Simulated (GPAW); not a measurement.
**A GW chain in GPAW: ZrS2 (1T monolayer)**

Aim: the G0W0 gap of ZrS2 (1T monolayer) on LDA, step by step.

Calculated with GPAW 26.7.0; LDA and many-body steps on it, plane waves.

### 1. The starting structure

The cell holds 3 atoms: 1 Zr and 2 S. Its edges and angles: a = 4.083 Å, b = 4.083 Å, c = 14.300 Å, α = 90.0°, β = 90.0°, γ = 120.0°. Vacuum lies along c.

The start is a generated structure, not a measured one.

### 2. Relaxation

This step: GPAW 26.7.0; DFT, LDA, plane waves, PAW.

Gaps follow bond lengths, so the structure is brought to rest first.

File run.py:

```python
import json
import numpy as np
from gpaw.mpi import world
from ase import Atoms
from ase.constraints import FixSymmetry
from ase.filters import FrechetCellFilter
from ase.optimize import BFGS
from gpaw import GPAW, PW, FermiDirac

atoms = Atoms(['Zr', 'S', 'S'],
    cell=[[4.0833875000, 0.0000000000, 0.0000000000],
      [-2.0416937500, 3.5363173085, 0.0000000000],
      [0.0000000000, 0.0000000000, 14.3000000000]],
    scaled_positions=[[0.0000000000, 0.0000000000, 0.5000000000],
      [0.3333333333, 0.6666666667, 0.6160304632],
      [0.6666666667, 0.3333333333, 0.3839695368]],
    pbc=(True, True, False))
atoms.set_constraint(FixSymmetry(atoms))
atoms.calc = GPAW(mode=PW(550),
    xc='LDA',
    kpts={'size': (9, 9, 1), 'gamma': True},
    occupations=FermiDirac(0.02),
    convergence={'density': 1e-5},
    txt='relax.txt')
steps = []
opt = BFGS(FrechetCellFilter(atoms, mask=[1, 1, 0, 0, 0, 1]), logfile='bfgs.log')
opt.attach(lambda: steps.append([atoms.get_potential_energy(), atoms.cell[:], atoms.positions.copy(), atoms.get_forces()]))
converged = opt.run(fmax=0.03, steps=50)
res = {'converged': bool(converged), 'steps': steps, 'cell': atoms.cell[:], 'frac': atoms.get_scaled_positions()}

if world.rank == 0:
    with open('result.json', 'w') as f:
        json.dump(res, f, default=lambda x: x.tolist())
```

Started as:

```console
mpirun -n 16 gpaw python run.py
```

Numbers of over 12 decimals in the logs are rounded to 6 here.

The program printed:

```text
Step     Time          Energy          fmax
BFGS:    0       -19.765764        3.717338
BFGS:    1       -20.378308        3.400504
BFGS:    2       -21.990033        1.442335
[...]
BFGS:    8       -22.190695        0.090080
BFGS:    9       -22.191380        0.024563
```

Run time: 30 s. Hardware: 16 MPI ranks of Arm Neoverse V2, shared host; peak memory 3.1 GiB.

The steps of the relaxation:

| step | energy less that of the first step (eV) | largest force (eV/Å) |
| --- | --- | --- |
| 1 | 0.0000 | 2.9397 |
| 2 | -0.6125 | 2.6808 |
| 3 | -2.2243 | 0.9478 |
| 4 | -2.3334 | 1.0750 |
| 5 | -2.4117 | 0.1132 |
| 6 | -2.4142 | 0.1824 |
| 7 | -2.4179 | 0.2329 |
| 8 | -2.4222 | 0.2032 |
| 9 | -2.4249 | 0.0901 |
| 10 | -2.4256 | 0.0165 |

The atoms that moved most (Å):

| atom | dx | dy | dz | length |
| --- | --- | --- | --- | --- |
| S2 | 0.000 | 0.000 | -0.219 | 0.219 |
| S3 | 0.000 | 0.000 | 0.219 | 0.219 |

The relaxed structure:

```xyz
3
Lattice="3.5958 0.0000 0.0000 -1.7979 3.1140 0.0000 0.0000 0.0000 14.3000" Properties=species:S:1:pos:R:3
Zr    0.0000    0.0000    7.1500
S     0.0000    2.0760    8.5900
S     1.7979    1.0380    5.7100
```

### 3. Ground state

The ground-state density comes first.

File run.py:

```python
import json
import numpy as np
from gpaw.mpi import world
from ase import Atoms
from gpaw import GPAW, PW, FermiDirac

atoms = Atoms(['Zr', 'S', 'S'],
    cell=[[3.5957517216, 0.0000000000, 0.0000000000],
      [-1.7978758608, 3.1140123366, 0.0000000000],
      [0.0000000000, 0.0000000000, 14.3000000000]],
    scaled_positions=[[0.0000000000, 0.0000000000, 0.5000000000],
      [0.3333333333, 0.6666666667, 0.6007017795],
      [0.6666666667, 0.3333333333, 0.3992982205]],
    pbc=(True, True, False))
calc = GPAW(mode=PW(450),
    xc='LDA',
    kpts={'size': (12, 12, 1), 'gamma': True},
    occupations=FermiDirac(0.001),
    nbands=-7,
    convergence={'density': 1e-6, 'bands': -3},
    maxiter=100,
    txt='gs.txt')
atoms.calc = calc
res = {'energy': atoms.get_potential_energy()}
kpts = calc.get_ibz_k_points()
res['kpts'] = kpts
res['eigenvalues'] = [calc.get_eigenvalues(kpt=k) for k in range(len(kpts))]
res['n_electrons'] = calc.get_number_of_electrons()
calc.write('gs.gpw')

if world.rank == 0:
    with open('result.json', 'w') as f:
        json.dump(res, f, default=lambda x: x.tolist())
```

Started as:

```console
mpirun -n 16 gpaw python run.py
```

The program printed:

```text
__  _  _
 | _ |_)|_||  |
 |__||  | ||/\| - 26.7.0

Input parameters:
  mode=PW(ecut=450.000000),
  convergence={'density': 1e-06, 'bands': -3},
  kpts=MonkhorstPack(size=(12, 12, 1), gamma=True),
  maxiter=100,
  nbands=-7,
  occupations=Occupations(name='fermi-dirac', width=0.001, fixmagmom=False),
  xc=XC(name='LDA')
  [... matrices ...]
Diagonalizing LCAO Hamiltonian
Converting LCAO to pw mode

         S

       Zr
            S

Atoms  # Å, Bohr magnetons
|   | symbol |         x |        y |        z |    initial magnetic moments |
| 0 |     Zr |  0.000000 | 0.000000 | 7.150000 | ( 0.0000,  0.0000,  0.0000) |
| 1 |      S | -0.000000 | 2.076008 | 8.590035 | ( 0.0000,  0.0000,  0.0000) |
| 2 |      S |  1.797876 | 1.038004 | 5.709965 | ( 0.0000,  0.0000,  0.0000) |

Unit cell  # Å
| periodic |         x |        y |         z |   lengths |     angles |
|      yes |  3.595752 | 0.000000 |  0.000000 |  3.595752 |  90.000000 |
|      yes | -1.797876 | 3.114012 |  0.000000 |  3.595752 |  90.000000 |
|       no |  0.000000 | 0.000000 | 14.300000 | 14.300000 | 120.000000 |

Number of symmetries: 12
Symmetry operations  # r_c * U_cc + t_c -> r_c
|    | kind |            matrix            |
|  0 |  σ   |  1, 1, 0,  0,-1, 0,  0, 0, 1 |
|  1 |  S6  |  1, 1, 0, -1, 0, 0,  0, 0,-1 |
|  2 |  E   |  1, 0, 0,  0, 1, 0,  0, 0, 1 |
|  3 |  C2  |  1, 0, 0, -1,-1, 0,  0, 0,-1 |
|  4 |  C2  |  0, 1, 0,  1, 0, 0,  0, 0,-1 |
|  5 |  C3  |  0, 1, 0, -1,-1, 0,  0, 0, 1 |
|  6 |  S6  |  0,-1, 0,  1, 1, 0,  0, 0,-1 |
|  7 |  σ   |  0,-1, 0, -1, 0, 0,  0, 0, 1 |
|  8 |  σ   | -1, 0, 0,  1, 1, 0,  0, 0, 1 |
|  9 |  i   | -1, 0, 0,  0,-1, 0,  0, 0,-1 |
| 10 |  C3  | -1,-1, 0,  1, 0, 0,  0, 0, 1 |
| 11 |  C2  | -1,-1, 0,  0, 1, 0,  0, 0,-1 |

BZ-sampling:
  Number of BZ points: 144
  Number of IBZ points: 19

  Monkhorst-Pack size: [12, 12, 1]
  Monkhorst-Pack shift: [0.041667, 0.041667, 0.0]

K-points  # in reciprocal-cell coordinates
|     |                                coordinates |     weight |
|   0 | ( -0.00000000,  -0.00000000,   0.00000000) | 0.00694444 |
|   1 | (  0.08333333,  -0.00000000,   0.00000000) | 0.04166667 |
|   2 | (  0.16666667,  -0.08333333,   0.00000000) | 0.04166667 |
|   3 | (  0.16666667,  -0.00000000,   0.00000000) | 0.04166667 |
|   4 | (  0.25000000,  -0.08333333,   0.00000000) | 0.08333333 |
|   5 | (  0.25000000,  -0.00000000,   0.00000000) | 0.04166667 |
|   6 | (  0.33333333,  -0.16666667,   0.00000000) | 0.04166667 |
|   7 | (  0.33333333,  -0.08333333,   0.00000000) | 0.08333333 |
|   8 | (  0.33333333,  -0.00000000,   0.00000000) | 0.04166667 |
|   9 | (  0.33333333,   0.33333333,   0.00000000) | 0.01388889 |
| ... |                                            |            |
|  18 | (  0.50000000,   0.50000000,   0.00000000) | 0.02083333 |

Plane wave coefficients: 3488
Cutoff: 450.000000 eV

Spin-components: 1 (collinear spins)
Bands:           19
Projectors:      16
Spin-degeneracy: 2
Datatype:        complex128

  Storage: CPU
  Wave functions: 20_036_944 bytes (1_252_309 per core)
  Projectors: 24_255_248 bytes (1_515_953 per core)
  [... matrices ...]
Parallelization:
  kpt:    4
  domain: 4
  band:   1

Density:
  Valence electrons: 24.0
  Components: 1
  Grid points: [18 18 70]
  Charge: 0.0  # |e|

Potential:
  Grid points: [18 18 70]

species:
  Zr:
    name:    Zirconium
    Z:       40.0
    valence: 12
    core:    28
    charge:  0.0  # [|e|]
    compensation charges:
      type: gauss
      rc: 0.40  # [Å]
      lmax: 2
    cutoffs:
      filter: 2.39  # [Å]
      core: 1.59  # [Å]
    projectors
    | kind |    occ | energy [eV] | rcut [Å] |
    |   4s |  2.000 |     -54.491 |    1.323 |
    |   5s |  2.000 |      -4.587 |    1.323 |
    |   4p |  6.000 |     -32.510 |    1.334 |
    |   5p |  0.000 |      -1.548 |    1.334 |
    |   4d |  2.000 |      -3.736 |    1.244 |
    |    d |        |      23.475 |    1.244 |

    Using partial waves for Zr as LCAO basis

  S:
    name:    Sulfur
    Z:       16.0
    valence: 6
    core:    10
    charge:  0.0  # [|e|]
    compensation charges:
      type: gauss
      rc: 0.24  # [Å]
      lmax: 2
    cutoffs:
      filter: 1.77  # [Å]
      core: 1.66  # [Å]
    projectors
    | kind |    occ | energy [eV] | rcut [Å] |
    |   3s |  2.000 |     -17.278 |    0.974 |
    |   3p |  4.000 |      -7.106 |    0.979 |
    |    s |        |       9.933 |    0.974 |
    |    p |        |      20.105 |    0.979 |
    |    d |        |       0.000 |    0.900 |

    Using partial waves for S as LCAO basis

Reference energy: -119435.730582  # eV

eigensolver:
  PPCG
  Converge bands: -3
  niter=2

density mixing:
  MSR1-Mixer
  Pratt-step length: 0.05
  Maximum mixing coefficient: 0.75
  Old densities: 10
  SVD Regularization: 0.005
  Good broyden scale: 1.0
  Trust region scale: 1.0
  Backstep threshold: 4.0
  History deletion threshold: 6.0
  Fourier metric: weight=20.0, sigma=0.015

occupation numbers:
  Fermi-Dirac:
    width: 0.0010  # eV

poisson solver:
  ecut: 3600.000000  # eV

xc functional:
  name: None

Initialization done in: 0.901 s

convergence criteria:
- Maximum integral of absolute [dens]ity change: 1e-06 electrons / valence electron
- Maximum [total energy] change in last 3 cyles: 0.0005 eV / valence electron
- Maximum integral of absolute [eigenst]ate change: 4e-08 eV^2 / valence electron
maximum number of iterations: 100

SCF iterations
|iter     |     time |      energy | eigst |  dens |
|iter:   1|  |  -22.887913 | +0.79 |       |
|iter:   2|  |  -22.759751 | -0.84 | -1.04 |
|iter:   3|  |  -22.240172 | -0.76 | -1.09 |
|iter:   4|  |  -22.179232 | -1.01 | -1.51 |
|iter:   5|  |  -22.154086 | -1.93 | -1.73 |
|iter:   6|  |  -22.152641 | -3.34 | -2.03 |
|iter:   7|  |  -22.152641c| -4.42 | -3.17 |
|iter:   8|  |  -22.152643c| -5.41 | -3.61 |
|iter:   9|  |  -22.152643c| -6.38 | -4.45 |
|iter:  10|  |  -22.152643c| -7.20 | -5.05 |
|iter:  11|  |  -22.152643c| -7.65c| -5.59 |
|iter:  12|  |  -22.152643c| -8.09c| -6.19c|

Converged in 12 steps
SCF loop duration: 2.810 s (0.234 s/step)
Energy contributions relative to reference atoms: (reference = -119435.730582)
  [... matrices ...]
Energy contributions:
  Kinetic:          21.442393
  Coulomb:         -24.039555
  Zero:              0.311150
  External:          0.000000
  Xc:              -19.866631
  Entropy:          -0.000000
  Spinorbit:         0.000000
  ----------------------------
  Free energy:     -22.152643
  Extrapolated:    -22.152643

dipole moment: (-6.569764, -11.379164, 0.000004)  # |e|*Ang

Fermi level: -1.521
Eigenvalues  # (at kpt = [-0.000, -0.000, 0.000])
| band index |      eig [eV] | occ [0-2] |
|          0 |       -50.305 |     2.000 |
|        ... |               |           |
|          4 |       -14.324 |     2.000 |
|          5 |       -13.048 |     2.000 |
|          6 |        -5.716 |     2.000 |
|          7 |        -4.471 |     2.000 |
|          8 |        -4.471 |     2.000 |
|          9 |        -2.720 |     2.000 |
|         10 |        -1.698 |     2.000 |
|         11 |        -1.698 |     2.000 |
|         12 |        -0.136 |     0.000 |
|         13 |        -0.136 |     0.000 |
|         14 |         0.805 |     0.000 |
|         15 |         3.677 |     0.000 |
|         16 |         3.677 |     0.000 |
|         17 |         3.796 |     0.000 |
|         18 |         4.332 |     0.000 |

Gap: 0.949 eV
Transition (v -> c):
  (s=0, k=0, n=11, [-0.00, -0.00, 0.00]) -> (s=0, k=18, n=12, [0.50, 0.50, 0.00])
Direct/indirect transitions are different
Direct gap: 1.562 eV
Transition at: (s=0, k=0, n=11, [-0.00, -0.00, 0.00])
vacuum-level: 4.787  # V
# Writing to gs.gpw (mode='')
  [... matrices ...]
```

The job ended after 5.8 s (16 MPI ranks; peak memory 2.3 GiB).

This step gave:

| Property | Result |
| --- | --- |
| total energy | -22.15 eV |
| gap | 0.9490 eV |
| k of the valence top | 0, 0, 0 |
| k of the conduction bottom | 0.5, 0.5, 0 |
| least direct gap | 1.562 eV |

The gap is indirect, with the least direct gap 0.61 eV higher.

### 4. Bands along the symmetry lines

Levels along a band path, at the cheap level, show where the edges lie and whether the meshes to come will hold them.

File run.py:

```python
import json
import numpy as np
from gpaw.mpi import world
from gpaw import GPAW

path = [[0.000000, 0.000000, 0.000000],
    [0.062500, 0.000000, 0.000000],
    [0.125000, 0.000000, 0.000000],
    [0.187500, 0.000000, 0.000000],
    [0.250000, 0.000000, 0.000000],
    [0.312500, 0.000000, 0.000000],
    [0.375000, 0.000000, 0.000000],
    [0.437500, 0.000000, 0.000000],
    [0.500000, 0.000000, 0.000000],
    [0.479167, 0.041667, 0.000000],
    [0.458333, 0.083333, 0.000000],
    [0.437500, 0.125000, 0.000000],
    [0.416667, 0.166667, 0.000000],
    [0.395833, 0.208333, 0.000000],
    [0.375000, 0.250000, 0.000000],
    [0.354167, 0.291667, 0.000000],
    [0.333333, 0.333333, 0.000000],
    [0.291667, 0.291667, 0.000000],
    [0.250000, 0.250000, 0.000000],
    [0.208333, 0.208333, 0.000000],
    [0.166667, 0.166667, 0.000000],
    [0.125000, 0.125000, 0.000000],
    [0.083333, 0.083333, 0.000000],
    [0.041667, 0.041667, 0.000000],
    [0.000000, 0.000000, 0.000000]]
calc = GPAW('gs.gpw').fixed_density(kpts=path,
    symmetry='off',
    nbands=22,
    convergence={'bands': 18},
    txt='bands.txt')
res = {}
kpts = calc.get_ibz_k_points()
res['kpts'] = kpts
res['eigenvalues'] = [calc.get_eigenvalues(kpt=k) for k in range(len(kpts))]
res['n_electrons'] = calc.get_number_of_electrons()

if world.rank == 0:
    with open('result.json', 'w') as f:
        json.dump(res, f, default=lambda x: x.tolist())
```

Started as:

```console
mpirun -n 16 gpaw python run.py
```

The program printed:

```text
Diagonalizing LCAO Hamiltonian
Converting LCAO to pw mode
convergence criteria:
- Maximum integral of absolute [eigenst]ate change: 4e-08 eV^2 / valence electron
maximum number of iterations: 100

SCF iterations
|iter     |     time |      energy | eigst |  dens |
|iter:   1|  |             | +1.03 |       |
|iter:   2|  |             | -0.31 |       |
|iter:   3|  |             | -0.98 |       |
[...]
|iter:  11|  |             | -6.38 |       |
|iter:  12|  |             | -6.96 |       |
|iter:  13|  |             | -7.47c|       |
SCF steps: 13
  __  _  _
 | _ |_)|_||  |
 |__||  | ||/\| - 26.7.0

Input parameters:
  mode=PW(ecut=450.000000),
  convergence={'bands': 18},
  gpts=array([18, 18, 70]),
  kpts=KPoints(kpts=array([[0.      , 0.      , 0.      ],
         [0.0625  , 0.      , 0.      ],
         [0.125   , 0.      , 0.      ],
         [0.1875  , 0.      , 0.      ],
[...]
[0.479167, 0.041667, 0.      ],
         [0.458333, 0.083333, 0.      ],
[...]
[0.416667, 0.166667, 0.      ],
[...]
[0.25    , 0.25    , 0.      ],
[...]
[0.125   , 0.125   , 0.      ],
         [0.083333, 0.083333, 0.      ],
         [0.041667, 0.041667, 0.      ],
         [0.      , 0.      , 0.      ]])),
  maxiter=100,
  nbands=22,
  occupations=Occupations(name='fermi-dirac', width=0.001, fixmagmom=False),
  parallel={},
  symmetry=Symmetry(point_group=False, time_reversal=False),
  xc=XC(name='LDA')
  [... matrices ...]
timing:  # [seconds]
  Total: 0.037  # ━━━━━━━━━━━━━━━━━━━━━━━━━━━━━━━━━━━━━━━━━━━━━━━━━━━━━━━━━━━
```

Elapsed: 6.7 s, on 16 MPI ranks; peak memory 2.8 GiB.

Numbers from this step:

```
gap                        : 0.9490 eV
k of the valence top       : 0, 0, 0
k of the conduction bottom : 0.5, 0, 0
least direct gap           : 1.562 eV
```

The gap is 0.949 eV, as in the run before at this level.

The electronic bands at the labelled points (eV, zero at the top of the highest filled band):

| point | band 9 | band 10 | band 11 | band 12 | band 13 | band 14 | band 15 | band 16 |
| --- | --- | --- | --- | --- | --- | --- | --- | --- |
| Γ | -2.77 | -1.02 | 0.00 | 0.00 | 1.56 | 1.56 | 2.50 | 5.37 |
| halfway | -2.51 | -2.47 | -0.92 | -0.54 | 1.34 | 2.85 | 3.21 | 4.63 |
| M | -2.56 | -2.46 | -1.27 | -0.96 | 0.95 | 3.47 | 3.83 | 5.80 |
| halfway | -2.40 | -2.25 | -1.91 | -1.33 | 1.71 | 3.37 | 3.47 | 5.16 |
| K | -3.31 | -1.95 | -1.95 | -1.68 | 2.36 | 3.16 | 3.16 | 5.45 |
| halfway | -2.89 | -2.08 | -1.67 | -0.56 | 1.99 | 2.29 | 3.58 | 4.62 |
| Γ | -2.77 | -1.02 | 0.00 | 0.00 | 1.56 | 1.56 | 2.50 | 5.37 |

### 5. Empty states on the mesh, 12×12×1 mesh, 373 bands

The sums over transitions need many empty states on a uniform mesh; this step solves for them.

File run.py:

```python
import json
import numpy as np
from gpaw.mpi import world
from gpaw import GPAW

calc = GPAW('gs.gpw').fixed_density(kpts={'size': (12, 12, 1), 'gamma': True},
    parallel={'domain': 1, 'band': 1},
    txt='nscf.txt')
calc.diagonalize_full_hamiltonian(nbands=373)
calc.write('full.gpw', mode='all')
res = {}
kpts = calc.get_ibz_k_points()
res['kpts'] = kpts
res['eigenvalues'] = [calc.get_eigenvalues(kpt=k) for k in range(len(kpts))]
res['n_electrons'] = calc.get_number_of_electrons()

if world.rank == 0:
    with open('result.json', 'w') as f:
        json.dump(res, f, default=lambda x: x.tolist())
```

Started as:

```console
mpirun -n 16 gpaw python run.py
```

The program printed:

```text
Diagonalizing LCAO Hamiltonian
Converting LCAO to pw mode
convergence criteria:
- Maximum integral of absolute [eigenst]ate change: 4e-08 eV^2 / valence electron
maximum number of iterations: 100

SCF iterations
|iter     |     time |      energy | eigst |  dens |
|iter:   1|  |             | +0.89 |       |
|iter:   2|  |             | -0.73 |       |
|iter:   3|  |             | -1.45 |       |
[...]
|iter:  11|  |             | -6.50 |       |
|iter:  12|  |             | -7.32 |       |
|iter:  13|  |             | -7.77c|       |
SCF steps: 13
  __  _  _
 | _ |_)|_||  |
 |__||  | ||/\| - 26.7.0

Input parameters:
  mode=PW(ecut=450.000000),
  convergence={'density': 1e-06, 'bands': -3},
  gpts=array([18, 18, 70]),
  kpts=MonkhorstPack(size=(12, 12, 1), gamma=True),
  maxiter=100,
  nbands=19,
  occupations=Occupations(name='fermi-dirac', width=0.001, fixmagmom=False),
  parallel={'domain': 1, 'band': 1},
  xc=XC(name='LDA')
Matrix size: 3469x3469
# Writing to full.gpw (mode='all')
  [... matrices ...]

timing:  # [seconds]
  Total: 102.830  # ━━━━━━━━━━━━━━━━━━━━━━━━━━━━━━━━━━━━━━━━━━━━━━━━━━━━━━━━━
```

Elapsed: 1.8 min, on 16 MPI ranks; peak memory 15 GiB; 26 min of CPU time.

Numbers from this step:

| Quantity | Value |
| --- | --- |
| gap | 0.9490 eV |
| k of the valence top | 0, 0, 0 |
| k of the conduction bottom | 0.5, 0.5, 0 |
| least direct gap | 1.562 eV |
| k points computed | 19 |
| lowest point of the top converged band, above the valence top | 97.6629 eV |

On this mesh the gap is 0.949 eV.

(Continued in part 2 of 2.)

[Paths, hosts, dates, memory and timing lines, banners, echoed tables and standing remarks are left out of the program output.]

[Logs are printed without paths, hosts, clocks, repeated set-up lines and the standing remarks that a program may print on its own settings, such as how far it seeks lower states.]

[Runs of the session that timed out or met a known fault of the program may be left out.]

[Hosts, paths, dates, database ids (printed as entryN), source tags and the programs' standing remarks are cut or masked in the printed files.]
